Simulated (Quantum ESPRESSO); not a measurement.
# MgS (Niningerite): phonons by linear response, part 3 of 5

Wanted: phonon bands, density of states and zone-centre response of MgS (Niningerite).

Quantum ESPRESSO 7.5; DFT LDA, scalar-relativistic, plane waves, PseudoDojo norm-conserving pseudopotentials.

So far, highest frequency (cm⁻¹): step 7 (interpolated phonon bands) 403.

## 9. Modes with the sum rule

A rigid shift of the crystal must cost nothing, but grids and finite bases break this; the acoustic sum rule is imposed before the matrix is diagonalised again. With Born charges the intensities follow, and the static dielectric tensor.

dynmat.in reads:

```
&input
   fildyn = 'x.dyn1'
   asr = 'simple'
   fileig = 'dynmat.eig'
   lperm = .true.
/
```

Started as:

```bash
> dynmat.x -in dynmat.in > dynmat.out
```

Numbers of over 12 decimals in the logs are rounded to 6 here.

What it wrote:

```text
[banner, memory and clock lines left out]
Program DYNMAT v.7.5

     Reading Dynamical Matrix from file x.dyn1
     ...Force constants read
     ...epsilon and Z* read
     A direction for q was not specified:TO-LO splitting will be absent

     Polarizability (A^3 units)
     multiply by 0.392292 for Clausius-Mossotti correction
        12.494777    0.000000   -0.000000
         0.000000   12.494777    0.000000
         0.000000   -0.000000   12.494777

     IR activities are in (D/A)^2/amu units

# mode   [cm-1]    [THz]      IR
    1     -0.00   -0.0000    0.0000
    2     -0.00   -0.0000    0.0000
    3     -0.00   -0.0000    0.0000
    4    251.43    7.5376    8.8890
    5    251.43    7.5376    8.8890
    6    251.43    7.5376    8.8890

Electronic dielectric permittivity tensor (relative, adimensional)
         5.647373    0.000000   -0.000000
         0.000000    5.647373    0.000000
         0.000000   -0.000000    5.647373

 ... with zone-center polar mode contributions
        14.524097    0.000000    0.000000
         0.000000   14.524097    0.000000
         0.000000    0.000000   14.524097
```

Run time: 0.69 s. Hardware: 1 thread of Intel Xeon at 2.70GHz, shared host.

Read from the output:

* mean static dielectric constant: 14.52

Unit eigenvectors of the mass-weighted matrix after the sum rule; no LO-TO term. The modes at Γ (shares of kinetic energy by element, %):

```
mode  frequency (cm⁻¹)  symmetry  Mg %  S %
   1               0.0  acoustic    43   57
   2               0.0  acoustic    43   57
   3               0.0  acoustic    43   57
   4             251.4       T1u    57   43
   5             251.4       T1u    57   43
   6             251.4       T1u    57   43
```

Displacements in mode 5 (251.4 cm⁻¹), the largest set to 1:
```
Mg1  0.00  0.00  1.00
S2   0.00  0.00 -0.76
```

Degenerate modes summed, no LO-TO term. Lines of the infrared spectrum (strongest = 100):

```
position (cm⁻¹)  lines merged  label  IR intensity, relative
            251             3    T1u                     100
```

Static dielectric tensor (ions relaxed, fixed cell):

```
14.52  0.00  0.00
 0.00 14.52  0.00
 0.00  0.00 14.52
```

The rule moves no optical mode by more than 0.1 cm⁻¹.

## 10. Sum rules set otherwise: a sum rule for molecules or wires on a crystal

This rule also removes rotations, which suits wires and not a crystal; it is tried to see the harm.

dynmat.in reads:

```
&input
   fildyn = 'x.dyn1'
   asr = 'one-dim'
   fileig = 'dynmat.eig'
   lperm = .true.
/
```

Started as:

```bash
> dynmat.x -in dynmat.in > dynmat.out
```

What it wrote:

```text
[banner, memory and clock lines left out]
Program DYNMAT v.7.5

     Reading Dynamical Matrix from file x.dyn1
     ...Force constants read
     ...epsilon and Z* read
asr rotation axis in 1D system=    3
     Acoustic Sum Rule: || Z*(ASR) - Z*(orig)|| =    3.263906E+00
     Acoustic Sum Rule: ||dyn(ASR) - dyn(orig)||=    1.323052E-01
     A direction for q was not specified:TO-LO splitting will be absent

     Polarizability (A^3 units)
     multiply by 0.392292 for Clausius-Mossotti correction
        12.494777    0.000000   -0.000000
         0.000000   12.494777    0.000000
         0.000000   -0.000000   12.494777

     IR activities are in (D/A)^2/amu units

# mode   [cm-1]    [THz]      IR
    1     -0.00   -0.0000    0.0000
    2     -0.00   -0.0000    0.0000
    3     -0.00   -0.0000    0.0000
    4      0.00    0.0000    0.0000
    5    251.44    7.5380    8.8890
    6    251.44    7.5380    8.8890

Electronic dielectric permittivity tensor (relative, adimensional)
         5.647373    0.000000   -0.000000
         0.000000    5.647373    0.000000
         0.000000   -0.000000    5.647373

 ... with zone-center polar mode contributions
        10.085210   -4.437837    0.000000
        -4.437837   10.085210   -0.000000
         0.000000   -0.000000   14.523047
```

Elapsed: 0.75 s, on 1 thread.

The run ended normally, but on settings that are not sound.

The fault: a sum rule for molecules or wires on a crystal; 1 optical mode is projected out to zero frequency, as if it were a rotation, and the static dielectric tensor is spoilt.

For a crystal the rule has to be 'simple' or 'crystal'.

Zone-centre frequencies as printed; negative means imaginary. Modes:

```
mode  frequency (cm⁻¹)
   1                 0
   2                 0
   3                 0
   4                 0
   5             251.4
   6             251.4
```

## 11. The LO-TO splitting (1 0 0)

A longitudinal polar mode sets up a macroscopic field that stiffens it; the term hangs on the direction from which q goes to zero.

dynmat.in reads:

```
&input
   fildyn = 'x.dyn1'
   asr = 'simple'
   fileig = 'dynmat.eig'
   q(1) = 1.0
   q(2) = 0.0
   q(3) = 0.0
/
```

Started as:

```bash
> dynmat.x -in dynmat.in > dynmat.out
```

What it wrote:

```text
[banner, memory and clock lines left out]
Program DYNMAT v.7.5

     Reading Dynamical Matrix from file x.dyn1
     ...Force constants read
     ...epsilon and Z* read

     Polarizability (A^3 units)
     multiply by 0.392292 for Clausius-Mossotti correction
        12.494777    0.000000   -0.000000
         0.000000   12.494777    0.000000
         0.000000   -0.000000   12.494777

     IR activities are in (D/A)^2/amu units

# mode   [cm-1]    [THz]      IR
    1     -0.00   -0.0000    0.0000
    2     -0.00   -0.0000    0.0000
    3     -0.00   -0.0000    0.0000
    4    251.43    7.5376    8.8890
    5    251.43    7.5376    8.8890
    6    403.21   12.0880    8.8890
```

Wall time 0.81 s (1 thread).

Numbers from this step:

- highest mode moved by the LO-TO term: 403.2 cm⁻¹

Zone-centre frequencies as printed; negative means imaginary. Modes:

```
mode  frequency (cm⁻¹)
   1                 0
   2                 0
   3                 0
   4             251.4
   5             251.4
   6             403.2
```

The field moves one mode, from 251 to 403 cm⁻¹; the others stay.

## 12. The dispersion under another sum rule (asr crystal)

The sum rule corrects the force constants themselves, so it can shift branches at any wavevector, low ones most.

matdyn.in reads:

```
&input
   asr = 'crystal'
   flfrc = 'x.fc'
   flfrq = 'x.freq'
   flvec = 'x.modes'
   q_in_band_form = .true.
   q_in_cryst_coord = .true.
/
8
  0.0000000   0.0000000   0.0000000   8  ! GAMMA
 -0.0000000   0.5000000   0.5000000   8  ! X
 -0.0000000   0.6250000   0.3750000   1  ! U
 -0.3750000   0.3750000  -0.0000000   8  ! K
  0.0000000   0.0000000   0.0000000   8  ! GAMMA
  0.0000000   0.5000000   0.0000000   8  ! L
 -0.2500000   0.5000000   0.2500000   8  ! W
 -0.0000000   0.5000000   0.5000000   1  ! X
```

Started as:

```bash
> matdyn.x -in matdyn.in > matdyn.out
```

What it wrote:

```text
[banner, memory and clock lines left out]
Program MATDYN v.7.5

 mass for atomic type   1 not given; uses mass from file x.fc
 mass for atomic type   2 not given; uses mass from file x.fc
 Norm of the difference between old and new effective charges:    1.8839e-16

 Norm of the difference between old and new force-constants:   8.34026e-06
```

Wall time 0.82 s (1 thread).

At the labelled points the branches move by no more than 0.2 cm⁻¹.

## 13. A changed mass

Force constants don't depend on the masses, so an isotope effect costs no new response.

matdyn.in reads:

```
&input
   asr = 'simple'
   flfrc = 'x.fc'
   flfrq = 'x.freq'
   flvec = 'x.modes'
   q_in_band_form = .true.
   q_in_cryst_coord = .true.
   amass(1) = 48.61
   amass(2) = 32.06
/
8
  0.0000000   0.0000000   0.0000000   8  ! GAMMA
 -0.0000000   0.5000000   0.5000000   8  ! X
 -0.0000000   0.6250000   0.3750000   1  ! U
 -0.3750000   0.3750000  -0.0000000   8  ! K
  0.0000000   0.0000000   0.0000000   8  ! GAMMA
  0.0000000   0.5000000   0.0000000   8  ! L
 -0.2500000   0.5000000   0.2500000   8  ! W
 -0.0000000   0.5000000   0.5000000   1  ! X
```

Started as:

```bash
> matdyn.x -in matdyn.in > matdyn.out
```

What it wrote:

```text
[banner, memory and clock lines left out]
Program MATDYN v.7.5
```

Wall time 0.79 s (1 thread).

Matdyn.x, sum rule simple. The phonon branches at the labelled points (cm⁻¹):

```
    point  branch 1  branch 2  branch 3  branch 4  branch 5  branch 6
        Γ         0         0         0       213       213       341
  halfway        87        87       173       233       233       288
        X        98        98       139       250       250       295
  halfway       106       121       139       245       258       293
        U       124       137       163       230       272       286
jump to K       124       137       163       230       272       286
  halfway       106       122       182       191       241       309
        Γ         0         0         0       213       213       341
  halfway        98        98       166       205       205       331
        L       148       148       185       185       260       299
  halfway       137       142       210       211       242       294
        W       130       130       170       242       276       276
  halfway       112       136       139       247       258       290
        X        98        98       139       250       250       295
```

The phonon branches as a text plot (rows in cm⁻¹):

```
    334 |**                        **********
    320 |  **                    **          ***
    306 |    *                  *               ****
    291 |     **  *********   **                    *****   *****
    277 |       **        ****                           ***
    263 |              ***  **                   ***   **   **
    249 |         *******     **                *   * *   *******
    235 |     ****       **     ***                  *  **
    220 | ****                     ***         *     * *
    206 |*                 *****   ************     ***
    192 |                  ********          ********  *
    178 |     ****              *                       **
    163 |         *       *                 *             ***
    149 |    *     **    *  **   **             ******
    135 |            *******  **           *   *     ************
    121 |              * ** *****            **            ** *
    107 |  **         ***       *  **                        ****
     92 |     ********           **      ** *                   *
     78 |    *                             *
     64 |                          **
     50 | ***                        *  ***
     36 | *                          *
     21 |                               *
      7 |*                            **
         Γ           X  U|K            Γ         L        W     X
```

The top of the path falls from 403 to 341 cm⁻¹, a ratio of 0.85; a mode of that atom alone would give 0.71.

## 14. Ground state, volume × 0.97

Bonds stiffen under compression, so frequencies follow the volume; the atoms are not relaxed anew.

scf.in reads:

```
&control
   calculation = 'scf'
   prefix = 'x'
   outdir = './tmp'
   pseudo_dir = './pseudo'
   tprnfor = .true.
   tstress = .true.
/
&system
   ibrav = 0
   nat = 2
   ntyp = 2
   ecutwfc = 92.0
   occupations = 'fixed'
   nbnd = 10
/
&electrons
   conv_thr = 1.0d-12
   mixing_beta = 0.7
   electron_maxstep = 100
/
ATOMIC_SPECIES
 Mg     24.3050  Mg.upf
 S      32.0600  S.upf
CELL_PARAMETERS angstrom
    -2.539944284    0.000000000    2.539944284
     0.000000000    2.539944284    2.539944284
    -2.539944284    2.539944284    0.000000000
ATOMIC_POSITIONS crystal
 Mg     0.000000000   0.000000000   0.000000000
 S      0.500000000   0.500000000   0.500000000
K_POINTS automatic
 8 8 8 0 0 0
```

Started as:

```bash
> OMP_NUM_THREADS=1 mpirun -n 4 pw.x -nk 4 -in scf.in > scf.out
```

What it wrote:

```text
[banners, grids, parts of the stress and lines that vanish by symmetry left out]
[banner, memory and clock lines left out]
Program PWSCF v.7.5

[...]
kinetic-energy cutoff     =      92.0000  Ry
     charge density cutoff     =     368.0000  Ry
     scf convergence threshold =      1.0E-12
[...]
Exchange-correlation= SLA  PW   NOGX NOGC
                           (   1   4   0   0   0   0   0)
[...]
48 Sym. Ops., with inversion, found
[...]
number of k points=    29
[...]
End of self-consistent calculation
[...]
highest occupied, lowest unoccupied level (ev):     7.0319    9.7415
!    total energy              =    -140.89826468 Ry
[...]
convergence has been achieved in  11 iterations
[...]
atom    1 type  1   force =     0.00000000    0.00000000    0.00000000
     atom    2 type  2   force =    -0.00000000    0.00000000    0.00000000
     Total force =     0.000000     Total SCF correction =     0.000000
[...]
total   stress  (Ry/bohr**3)                   (kbar)     P=       26.89
[...]
XML data file, charge density, pseudopotentials, collected wavefunctions
```

Wall time 13 s (4 MPI ranks); 51 s of CPU time.

This step gave:

```
volume per atom   : 16.39 Å³
pressure          : 2.689 GPa
gap on the k-mesh : 2.710 eV
```

[end of part 3 of 5]

[Host names and launcher messages were left out of these logs when they were recorded.]

[Logs are printed without paths, hosts, clocks, repeated set-up lines and the standing remarks that a program may print on its own settings, such as how far it seeks lower states.]

[Hosts, paths, dates, database ids (printed as entryN), source tags and the programs' standing remarks are cut or masked in the printed files.]
